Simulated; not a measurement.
# HfSi2P4 bilayer (AB) in a perpendicular field, part 2 of 4

What dipole does a perpendicular field induce in the HfSi2P4 bilayer (AB)? A positive field points along +c.

Plane-wave DFT, PBE-D3(BJ), built-in PAW (the session's first sound run).

So far. Step 2 (Relaxation): The lattice constant a goes from 3.480 to 3.587 Å.

### Step 3. Single point, field 0, start network

A sawtooth potential applies the field, turning back in the middle of the vacuum. With the dipole correction the typed value is the field outside the slab. The induced dipole is small, so the SCF threshold is tight.

The cell differs from the one that the last finished run ended in (c 72.975 → 39.791 Å).

Input file input.yaml:

```yaml
crystal:
  lattice:
    - [3.5866492955, 0.0, 0.0]
    - [-1.7933246478, 3.1061294044, 0.0]
    - [0.0, 0.0, 39.7911504231]
  atoms:
    - { symbol: P, position: [0.0, 0.0, 0.2261809449] }
    - { symbol: Si, position: [0.3333333333, 0.6666666667, 0.2507907571] }
    - { symbol: P, position: [0.3333333333, 0.6666666667, 0.3068173039] }
    - { symbol: Hf, position: [0.0, 0.0, 0.3452352207] }
    - { symbol: P, position: [0.3333333333, 0.6666666667, 0.3835218419] }
    - { symbol: Si, position: [0.3333333333, 0.6666666667, 0.4394369772] }
    - { symbol: P, position: [0.0, 0.0, 0.4640065648] }
    - { symbol: P, position: [0.3333333333, 0.6666666667, 0.5359137722] }
    - { symbol: Si, position: [0.6666666667, 0.3333333333, 0.5604222229] }
    - { symbol: P, position: [0.6666666667, 0.3333333333, 0.6164386224] }
    - { symbol: Hf, position: [0.3333333333, 0.6666666667, 0.6548108978] }
    - { symbol: P, position: [0.6666666667, 0.3333333333, 0.6931871632] }
    - { symbol: Si, position: [0.6666666667, 0.3333333333, 0.7492076278] }
    - { symbol: P, position: [0.3333333333, 0.6666666667, 0.7738190551] }
kpoints:
  mp_grid: { grid: [18, 18, 1] }
  band_path:
    path: [[0, 0, 0], [0.5, 0, 0], [0.33333333, 0.33333333, 0], [0, 0, 0]]
    npoints: 16
hamiltonian:
  xc: pbe
  dispersion: d3bj
scf:
  occupations: { method: fermi_dirac, width: 0.02585 }
  convergence: { dr2_threshold: 1.0e-10 }
efield:
  axis: 3
  dipole_correction: true
  ramp_position: 0.97
  ramp_width: 0.06
  amplitude: 0
output:
  dos: { projected: true, e_range: [-6, 5] }
  bader: true
  write_potential: true
  write_density: true
  volumetric_format: npy
  elf: true
```

Run with:

```sh
$ dft run input.yaml --threads 4 --pin off --max-ram 12288MiB --backend cpu --events-out ev --progress --plain --runs-dir out
```

Numbers of over 12 decimals in the logs are rounded to 6 here.

Log:

```text
[...]
Crystal: 14 atoms, lattice volume = 443.297 Å³
Basis set: ecut = 420 eV, 8527 PW (Γ)
Bands: 68, of which v1, the nominal top of the filled ones, is band 54 counted from 1 (53 counted from 0)
Symmetry: 6 space group operations
[...]
k-points: 37 of 324 (time reversal used)
[...]
SCF iter   1: F=—  HF=-40041.194550 eV  |F-HF|=—  |Δ(HF+E_count)|=         —  Δρ=3.78e-3  dr2=1.63e-1  ethr=1.77e-3  p=0.003 e·Å  D=1.19e-3 V/Å  ΔV_dip=-0.05 eV  dr2_dipole=1.38e-2  V_vac-E_F(+/−)=5.20/5.25 eV  ⟨swp⟩=8.9  Hψ=13181  notcnv=0  defer=98
efield: sawtooth ramp at fractional position 0.9700 (set: `efield.ramp_position`, or a place that a band, a saddle search or an elastic batch's reference lends), width 0.0600; the density the first Hamiltonian is built on has a dipole p = 0.003 e·Å; the dipole correction subtracts the counter field D = 1.19e-3 V/Å, which shifts the + side's vacuum level by -0.05 eV against the − side's; the planar-averaged density in the ramp window peaks in size at 1.7e-5 e/Å³
[...]
SCF iter   2: F=—  HF=-40041.230546 eV  |F-HF|=—  |Δ(HF+E_count)|=   3.60e-2  Δρ=3.15e-3  dr2=4.20e-1  ethr=1.51e-4  p=-0.002 e·Å  D=-6.49e-4 V/Å  ΔV_dip=0.03 eV  dr2_dipole=4.45e-3  V_vac-E_F(+/−)=5.71/5.68 eV  ⟨swp⟩=4.1  Hψ=4881  notcnv=0  defer=271
[...]
SCF iter  13: F=-40041.180740 eV  HF=-40041.180740 eV  |F-HF|=2.91e-11  |Δ(HF+E_count)|=  4.37e-10  Δρ=7.76e-8  dr2=5.19e-11  ethr=1.00e-12  p=0.000 e·Å  D=1.28e-4 V/Å  ΔV_dip=-0.01 eV  dr2_dipole=1.92e-14  V_vac-E_F(+/−)=5.51/5.52 eV  ⟨swp⟩=13.1  Hψ=11261  notcnv=0
SCF 1 converged in 13 iterations: F = -40041.180740 eV  dr2 = 5.19e-11
[...]
NSCF: frozen V_eff on 49 k-points
efield: sawtooth ramp at fractional position 0.9700 (kept from the solve that this one continues, or follows in the run), width 0.0600; the density the first Hamiltonian is built on has a dipole p = 0.000 e·Å; the dipole correction subtracts the counter field D = 1.28e-4 V/Å, which shifts the + side's vacuum level by -0.01 eV against the − side's; the planar-averaged density in the ramp window peaks in size at 2.9e-7 e/Å³
[...]
SCF converged after 13 iterations
Free energy (F): -40041.180740 eV
[...]
Internal energy: -40041.176360 eV  (E = F + TS)
E sigma→0 (E₀):  -40041.178550 eV
Entropy (-TS):   -0.004380 eV (-0.313 meV/atom)
Fermi energy:    3.252121 eV
Dipole field:    D = 0.000128 V/Å  (p = 0.000313 e·Å, saw-weighted, corrected)
Work function:   Φ+ = 5.5140 eV   Φ− = 5.5191 eV
Levels:          The Fermi level and band energies are counted from a zero that moves with the ramp; work functions are not
[...]
--- Band table (eV; the first three rows and the last of 37) ---
  k-point 0: bands = [... 50 lower, 3.3045, 3.3045, 3.3148, 3.3148, 4.0157, 4.3837, 5.5528, 5.7203, ... 10 higher]
  k-point 1: bands = [... 50 lower, 3.2095, 3.2206, 3.2405, 3.2514, 4.0776, 4.3798, 5.7676, 5.9202, ... 10 higher]
  k-point 2: bands = [... 50 lower, 2.9528, 2.9746, 3.0679, 3.0801, 4.1213, 4.2869, 5.7293, 5.8000, ... 10 higher]
  k-point 36: bands = [... 50 lower, 1.8072, 1.8312, 2.6642, 2.6733, 4.6458, 4.7076, 5.2965, 5.6336, ... 10 higher]
--- Bader charges: 14 sites ---
  site symbol  charge [e]  shift [e]
     0      P     -1.2775     0.0215
     1     Si      1.7964     0.0281
     2      P     -1.3966     0.0074
     3     Hf      1.7559     0.0018
     4      P     -1.4001     0.0075
     5     Si      1.7980     0.0282
     6      P     -1.2759     0.0217
     7      P     -1.2762     0.0219
     8     Si      1.7929     0.0285
     9      P     -1.3933     0.0075
    10     Hf      1.7539     0.0018
    11      P     -1.3968     0.0075
    12     Si      1.7968     0.0281
    13      P     -1.2777     0.0215
  estimated error of the sums over rays = 7.5e-4 e
```

Elapsed: 77 s, on 4 threads of Intel Xeon Platinum 8559C (Emerald Rapids), shared host; peak memory 1.8 GiB; 5 min of CPU time.

This step gave:

| Item | Value |
| --- | --- |
| energy at zero smearing | -40041.1786 eV |
| work function, upper face | 5.514 eV |
| dipole along the normal | 3.13e-4 e·Å |

The electron's electrostatic potential energy less the Fermi level oscillates, so the rows of the table below give means over windows of 4.13 Å about each position, cut where the curve ends. Its maxima inside the range that stand out by 2 % of the span (Å: eV): 11.6: -3.34, 13.7: -7.76, 15.8: -3.40, 19.9: -0.357, 24.0: -3.37, 26.1: -7.75, 28.1: -3.35. Its minima: 9.6: -7.80, 13.1: -8.13, 14.3: -8.17, 18.0: -7.89, 21.8: -7.87, 25.5: -8.15, 26.7: -8.13, 30.2: -7.80.

Running mean over a fixed 2.5 Å (it still follows the layers) of the planar mean; the ramp of the sawtooth is left out. Table of electron's electrostatic potential energy less the Fermi level by z; means over each step:

z (Å), electron's electrostatic potential energy less the Fermi level (eV) and a bar from the least value:
```
     5.60       5.16 ##############################
     9.73      -4.44 #####
    13.86      -6.35 
    17.99      -4.54 #####
    22.12      -4.75 ####
    26.25      -6.34 
    30.38      -3.95 ######
    34.51       5.35 ##############################
```

The density of states has structure finer than the step of the table below, so its rows give means over 0.2 eV, whole bins alone (the curve runs from -6 to 1.99 eV). Peaks (eV: height): -4.70: 13.3, -4.32: 12.8, -3.74: 12.9, -2.36: 14.3, -1.56: 18.5, -0.87: 14.5, -0.57: 20.6.

Table of density of states by energy, zero at the Fermi level; means over each step:

energy (eV), density of states (states/eV a cell) and a bar:
```
     -5.8        0.8 
     -5.6        0.7 
     -5.4        0.8 
     -5.2        1.9 ###
     -5.0        3.7 #########
     -4.8        8.2 ######################
     -4.6        7.7 ####################
     -4.4        6.5 #################
     -4.2        7.6 ####################
     -4.0        7.7 ####################
     -3.8        9.2 ########################
     -3.6        6.1 ################
     -3.4        9.0 ########################
     -3.2        6.9 ##################
     -3.0        9.2 ########################
     -2.8        7.6 ####################
     -2.6        8.2 ######################
     -2.4        9.4 #########################
     -2.2        7.3 ###################
     -2.0        9.2 ########################
     -1.8        8.6 #######################
     -1.6       11.2 ##############################
     -1.4        7.7 ####################
     -1.2        9.9 ##########################
     -1.0       10.2 ###########################
     -0.8       10.2 ###########################
     -0.6       10.4 ############################
     -0.4        5.0 ############
     -0.2        2.1 ####
      0.0        1.4 ##
      0.2        2.3 ####
      0.4        3.6 ########
      0.6        5.5 ##############
      0.8        4.3 ##########
      1.0        2.1 ####
      1.2        1.5 ##
      1.4        2.4 #####
      1.6        2.8 ######
      1.8        2.8 ######
```

Projected DOS per atom over height of the atomic layer and energy from the Fermi level. Layers: P Si P Hf P Si P P Si P Hf P Si P from below.

Ten even steps from '0' (0.01 states/eV) to '9' (1.57 states/eV), each cell a mean:
```
11000111100011
11000111100011
00030000003000
00090000009000
00070000007000
00020000002000
00424012042400
30958044086803
50767033076805
81445144144418
61433144133517
42434265243314
42435244253424
53233344333334
43333344333334
32334233243323
33433233233433
22324222232322
33324444442333
11000122100011
00000000000000
00000000000000
```
Columns: height of the atomic layer (Å) from 9 to 30.8 (not evenly spaced); rows upwards: energy from the Fermi level (eV) from -5.96 to 1.96.

The electronic bands at the labelled points (eV, zero at the Fermi level):

```tsv
point	band 51	band 52	band 53	band 54	band 55	band 56	band 57	band 58
Γ	0.05	0.05	0.06	0.06	0.76	1.13	2.30	2.47
halfway	-0.78	-0.67	-0.66	-0.63	0.46	0.51	1.78	1.91
M	-1.38	-1.25	-0.17	-0.15	-0.07	-0.03	1.19	1.24
halfway	-1.43	-1.23	-0.86	-0.71	0.73	0.78	2.41	2.55
K	-1.45	-1.42	-0.59	-0.58	1.39	1.46	2.04	2.38
halfway	-0.90	-0.88	-0.87	-0.57	0.57	0.60	2.68	2.73
Γ	0.05	0.05	0.06	0.06	0.76	1.13	2.30	2.47
```

ELF in the ca plane at fractional y = 0.667, with atoms of Si and P and Hf within 0.2 Å of it. It is the smooth field of the valence electrons, not physical close to the nuclei.

Values, 5 rows by 16 columns, each cell a mean:
```
0.52 0.66 0.35 0.12 0.46 0.45 0.48 0.78 0.45 0.50 0.77 0.45 0.47 0.43 0.13 0.03
0.66 0.64 0.24 0.41 0.68 0.50 0.35 0.70 0.30 0.34 0.69 0.33 0.54 0.67 0.50 0.22
0.46 0.41 0.21 0.82 0.51 0.47 0.10 0.21 0.59 0.54 0.21 0.09 0.52 0.49 0.88 0.75
0.34 0.30 0.25 0.80 0.27 0.44 0.06 0.11 0.68 0.63 0.10 0.06 0.49 0.24 0.87 0.82
0.69 0.58 0.18 0.66 0.76 0.51 0.24 0.53 0.33 0.33 0.53 0.22 0.56 0.76 0.76 0.46
```
Columns run along c (16.0 Å, from fractional 0.43 to 0.84 of the cell), rows up along a (3.6 Å). Atoms in or near the plane, at fractional coordinates: Si at (0.44, 0.33), P at (0.54, 0.33), Hf at (0.65, 0.33), P at (0.77, 0.33).

Valence density in the ca plane at fractional y = 0.667, with atoms of Si and P and Hf within 0.2 Å of it. It is the smooth field of the valence electrons, not physical close to the nuclei.

Ten even steps from '0' (0.00 e/Å³) to '9' (0.79 e/Å³), each cell a mean:
```
00000000012343210001122344322110011344321000
00000000013443210001112355321100001234321000
00000000012344321112233333333211112344321001
00000000001345432235675322467643233454210012
00000000001244335577788423588786543344210125
00000000001232126896138533672289851123100138
00000000001233136797368523684488752233200137
00000000001245443457897423489864444454210014
00000000012344321123444322344432123444311001
```
Columns run along c (16.0 Å, from fractional 0.12 to 0.53 of the cell), rows up along a (3.6 Å). Atoms in or near the plane, at fractional coordinates: Si at (0.25, 0.33), P at (0.31, 0.33), P at (0.38, 0.33), Si at (0.44, 0.33).

Electrostatic potential energy in the ca plane at fractional y = 0.667, with atoms of Si and P and Hf within 0.2 Å of it. With pseudopotentials it is smooth inside the atoms' cores, unlike the true potential.

Ten even steps from '0' (-60 eV) to '9' (9 eV), each cell a mean:
```
99999999999889999999998877899999999988899999
99999999999889999999998877899999999988899999
99999999999888999999999888899999999888899999
99999999999987778998778888887789987788999999
99999999999873237873126899852158852247999998
99999999999851005850004899720027730026899996
99999999999851015861005899830037841027899997
99999999999986458886458899875578875568999998
99999999999988889999888888888899998888999999
```
Columns run along c (16.0 Å, from fractional 0.12 to 0.53 of the cell; values clipped at the 3rd and 97th percentile), rows up along a (3.6 Å). Atoms in or near the plane, at fractional coordinates: Si at (0.25, 0.33), P at (0.31, 0.33), P at (0.38, 0.33), Si at (0.44, 0.33).

The work function of the upper face is 5.51 eV.

### Step 4. Single point, field 0.1 V/Å

Changes to input.yaml since step 3:

```diff
@@ -34,8 +34,6 @@
   dipole_correction: true
-  ramp_position: 0.97
-  ramp_width: 0.06
-  amplitude: 0
+  ramp_position: 0.9691
+  ramp_width: 0.0618
+  amplitude: 0.1
 output:
-  dos: { projected: true, e_range: [-6, 5] }
-  bader: true
   write_potential: true
@@ -43,2 +41 @@
   volumetric_format: npy
-  elf: true
```

Log:

```text
[...]
Crystal: 14 atoms, lattice volume = 443.297 Å³
Basis set: ecut = 420 eV, 8527 PW (Γ)
Bands: 68, of which v1, the nominal top of the filled ones, is band 54 counted from 1 (53 counted from 0)
Symmetry: 6 space group operations
[...]
k-points: 37 of 324 (time reversal used)
[...]
k-point 0: bands = [... 50 lower, 3.3009, 3.3009, 3.3180, 3.3180, 4.0155, 4.3835, 5.5515, 5.7212, ... 10 higher]
  k-point 1: bands = [... 50 lower, 3.2059, 3.2238, 3.2370, 3.2544, 4.0771, 4.3798, 5.7665, 5.9190, ... 10 higher]
  k-point 2: bands = [... 50 lower, 2.9501, 2.9769, 3.0647, 3.0828, 4.1204, 4.2874, 5.7268, 5.7960, ... 10 higher]
  k-point 36: bands = [... 50 lower, 1.7919, 1.8458, 2.6499, 2.6870, 4.6405, 4.7135, 5.2937, 5.6269, ... 10 higher]
[key lines of the parts left out:]
SCF converged after 14 iterations
Free energy (F): -40041.188044 eV
Fermi energy:    3.252056 eV
Dipole field:    D = 0.059498 V/Å  (p = 0.145759 e·Å, saw-weighted, corrected)
```

The job ended after 46 s (4 threads; peak memory 1.7 GiB).

The dipole is 0.146 e·Å.

### Step 5. Atoms held, field -0.1 V/Å

Changes to input.yaml since step 4:

```diff
@@ -36,3 +36,3 @@
   ramp_width: 0.0618
-  amplitude: 0.1
+  amplitude: -0.1
 output:
```

Log:

```text
[...]
Crystal: 14 atoms, lattice volume = 443.297 Å³
Basis set: ecut = 420 eV, 8527 PW (Γ)
Bands: 68, of which v1, the nominal top of the filled ones, is band 54 counted from 1 (53 counted from 0)
Symmetry: 6 space group operations
[...]
k-points: 37 of 324 (time reversal used)
[...]
k-point 0: bands = [... 50 lower, 3.3049, 3.3049, 3.3140, 3.3140, 4.0152, 4.3836, 5.5530, 5.7139, ... 10 higher]
  k-point 1: bands = [... 50 lower, 3.2100, 3.2197, 3.2408, 3.2506, 4.0772, 4.3797, 5.7679, 5.9115, ... 10 higher]
  k-point 2: bands = [... 50 lower, 2.9530, 2.9737, 3.0681, 3.0795, 4.1213, 4.2866, 5.7300, 5.7873, ... 10 higher]
  k-point 36: bands = [... 50 lower, 1.8159, 1.8218, 2.6594, 2.6784, 4.6506, 4.7011, 5.2983, 5.6215, ... 10 higher]
[key lines of the parts left out:]
SCF converged after 14 iterations
Free energy (F): -40041.187981 eV
Fermi energy:    3.251880 eV
Dipole field:    D = -0.059242 V/Å  (p = -0.145133 e·Å, saw-weighted, corrected)
```

Wall time 49 s (4 threads); peak memory 1.7 GiB; 3.2 min of CPU time.

The dipole is -0.145 e·Å.

### Step 6. Atoms held, field 0.5 V/Å

Changes to input.yaml since step 5:

```diff
@@ -34,5 +34,5 @@
   dipole_correction: true
-  ramp_position: 0.9691
-  ramp_width: 0.0618
-  amplitude: -0.1
+  ramp_position: 0.928
+  ramp_width: 0.1439
+  amplitude: 0.5
 output:
```

Log:

```text
[...]
Crystal: 14 atoms, lattice volume = 443.297 Å³
Basis set: ecut = 420 eV, 8527 PW (Γ)
Bands: 68, of which v1, the nominal top of the filled ones, is band 54 counted from 1 (53 counted from 0)
Symmetry: 6 space group operations
[...]
k-points: 37 of 324 (time reversal used)
[...]
k-point 0: bands = [... 50 lower, 3.2776, 3.2776, 3.3306, 3.3306, 4.0071, 4.3812, 5.5325, 5.6749, ... 10 higher]
  k-point 1: bands = [... 50 lower, 3.1822, 3.2139, 3.2368, 3.2669, 4.0672, 4.3789, 5.7511, 5.8393, ... 10 higher]
  k-point 2: bands = [... 50 lower, 2.9281, 2.9898, 3.0420, 3.0949, 4.1065, 4.2904, 5.6768, 5.7331, ... 10 higher]
  k-point 36: bands = [... 50 lower, 1.7241, 1.8982, 2.5911, 2.7419, 4.6129, 4.7325, 5.2731, 5.5730, ... 10 higher]
[key lines of the parts left out:]
SCF converged after 15 iterations
Free energy (F): -40041.362718 eV
Fermi energy:    3.249186 eV
Dipole field:    D = 0.297032 V/Å  (p = 0.727673 e·Å, saw-weighted, corrected)
```

Elapsed: 56 s, on 4 threads; peak memory 1.7 GiB.

The dipole is 0.728 e·Å.

### Step 7. Atoms held, field -0.3 V/Å

Changes to input.yaml since step 6:

```diff
@@ -34,6 +34,8 @@
   dipole_correction: true
-  ramp_position: 0.928
-  ramp_width: 0.1439
-  amplitude: 0.5
+  ramp_position: 0.9673
+  ramp_width: 0.0654
+  amplitude: -0.3
 output:
+  dos: { projected: true, e_range: [-6, 5] }
+  bader: true
   write_potential: true
@@ -41 +43,2 @@
   volumetric_format: npy
+  elf: true
```

Log:

```text
[...]
Crystal: 14 atoms, lattice volume = 443.297 Å³
Basis set: ecut = 420 eV, 8527 PW (Γ)
Bands: 68, of which v1, the nominal top of the filled ones, is band 54 counted from 1 (53 counted from 0)
Symmetry: 6 space group operations
[...]
k-points: 37 of 324 (time reversal used)
[...]
2      P     -1.3959     0.0074
     3     Hf      1.7568     0.0018
     4      P     -1.3994     0.0075
     5     Si      1.7988     0.0283
     6      P     -1.2772     0.0217
     7      P     -1.2749     0.0219
     8     Si      1.7921     0.0285
     9      P     -1.3939     0.0076
    10     Hf      1.7529     0.0018
    11      P     -1.3972     0.0075
    12     Si      1.8009     0.0282
    13      P     -1.2978     0.0216
  estimated error of the sums over rays = 7.9e-4 e
[key lines of the parts left out:]
SCF converged after 15 iterations
Free energy (F): -40041.246096 eV
Fermi energy:    3.250476 eV
Dipole field:    D = -0.177989 V/Å  (p = -0.436040 e·Å, saw-weighted, corrected)
```

Run time: 87 s. Hardware: 4 threads; peak memory 1.8 GiB; 5.7 min of CPU time.

The dipole is -0.436 e·Å.

### Step 8. Response, atoms held

This step: plane-wave DFT, PBE-D3(BJ), built-in PAW; response to a field along the normal, atoms held.

The dipoles give the slope, and the difference of two potentials shows where the field is screened.

This step gave:

```
equivalent conductor thickness p/(ε₀AE) : 23.62 Å
distance between the outer atoms        : 21.79 Å
```

The dipole of the cell by applied field:

```tsv
applied field (V/Å)	dipole of the cell (e·Å)
-0.300	-0.436
-0.100	-0.145
0.000	3.1e-4
0.100	0.146
0.500	0.728
```

Local field over the applied field, running mean. From the potentials at -0.1 and 0.1 V/Å; running mean over 2.5 Å. Local field over applied field against z:

```tsv
z (Å)	local field over applied field
5	0.995
6	0.960
7	0.782
8	0.442
9	0.136
10	0.0748
11	0.0896
12	0.0497
13	0.0218
14	0.0144
15	0.00297
16	-0.00575
17	-0.00101
18	0.00452
19	0.0119
20	0.0151
21	0.0101
22	0.00431
23	-0.00217
24	-0.00654
25	0.00833
26	0.0131
27	0.0261
28	0.0617
29	0.0861
30	0.0750
31	0.183
32	0.516
33	0.839
34	0.974
35	0.997
```

The induced electron density oscillates, so the rows of the table below give means over windows of 2 Å about each position, cut where the curve ends. Its maxima inside the range that stand out by 2 % of the span (Å: e/Å³ per V/Å): 8.0: 0.00357, 9.3: 9.5e-4, 11.1: 5.9e-4, 12.2: 9.6e-4, 14.3: 4.7e-4, 17.4: 1.2e-4, 20.5: 1.8e-4, 23.3: 2.0e-4, 26.5: 7.7e-4, 28.1: -2.1e-4, 29.6: 0.00154, 30.9: -6.4e-4. Its minima: 8.8: 6.4e-4, 10.2: -0.00155, 11.6: 2.2e-4, 13.3: -7.7e-4, 16.5: -1.9e-4, 19.3: -1.8e-4, 22.4: -1.3e-4, 25.5: -4.8e-4, 27.6: -9.7e-4, 28.7: -5.8e-4, 30.5: -9.5e-4, 31.8: -0.00357.

Electrons, planar mean, per unit field. Table of induced electron density by z; means over each step:

```tsv
z (Å)	induced electron density (e/Å³ per V/Å)
6	3.4e-4
8	0.00223
10	-1.7e-4
12	4.0e-4
14	-1.2e-5
16	-5.0e-5
18	4.8e-6
20	7.0e-6
22	-7.7e-6
24	3.9e-5
26	6.3e-5
28	-4.9e-4
30	1.5e-4
32	-0.00227
34	-2.2e-4
```

By hand: between -0.1 and 0.1 V/Å the dipole changes by 0.2909 e·Å, a slope of 1.454 e·Å²/V. A perfect conductor of thickness t has p = ε₀AEt, so t = 180.95 × 1.454 / 11.141 = 23.62 Å (e/ε₀ = 180.95 V·Å, A in Å²).

The induced dipole is that of a conductor 23.62 Å thick.

(Part 2 of 4 ends here.)

[Logs are printed without paths, hosts, clocks, repeated set-up lines and the standing remarks that a program may print on its own settings, such as how far it seeks lower states.]

[Hosts, paths, dates, database ids (printed as entryN), source tags and the programs' standing remarks are cut or masked in the printed files.]

[Maps of the electrostatic potential energy from the program leave out the sawtooth potential of an applied field or a dipole correction, so their vacuum need not be flat; planar profiles and work functions include it.]

[The density of states shown here was stored with 400 of the rows of the run's finer table, so its peaks can read low, often by over a quarter, or be missed, and its means over a window can be off by a tenth or more.]
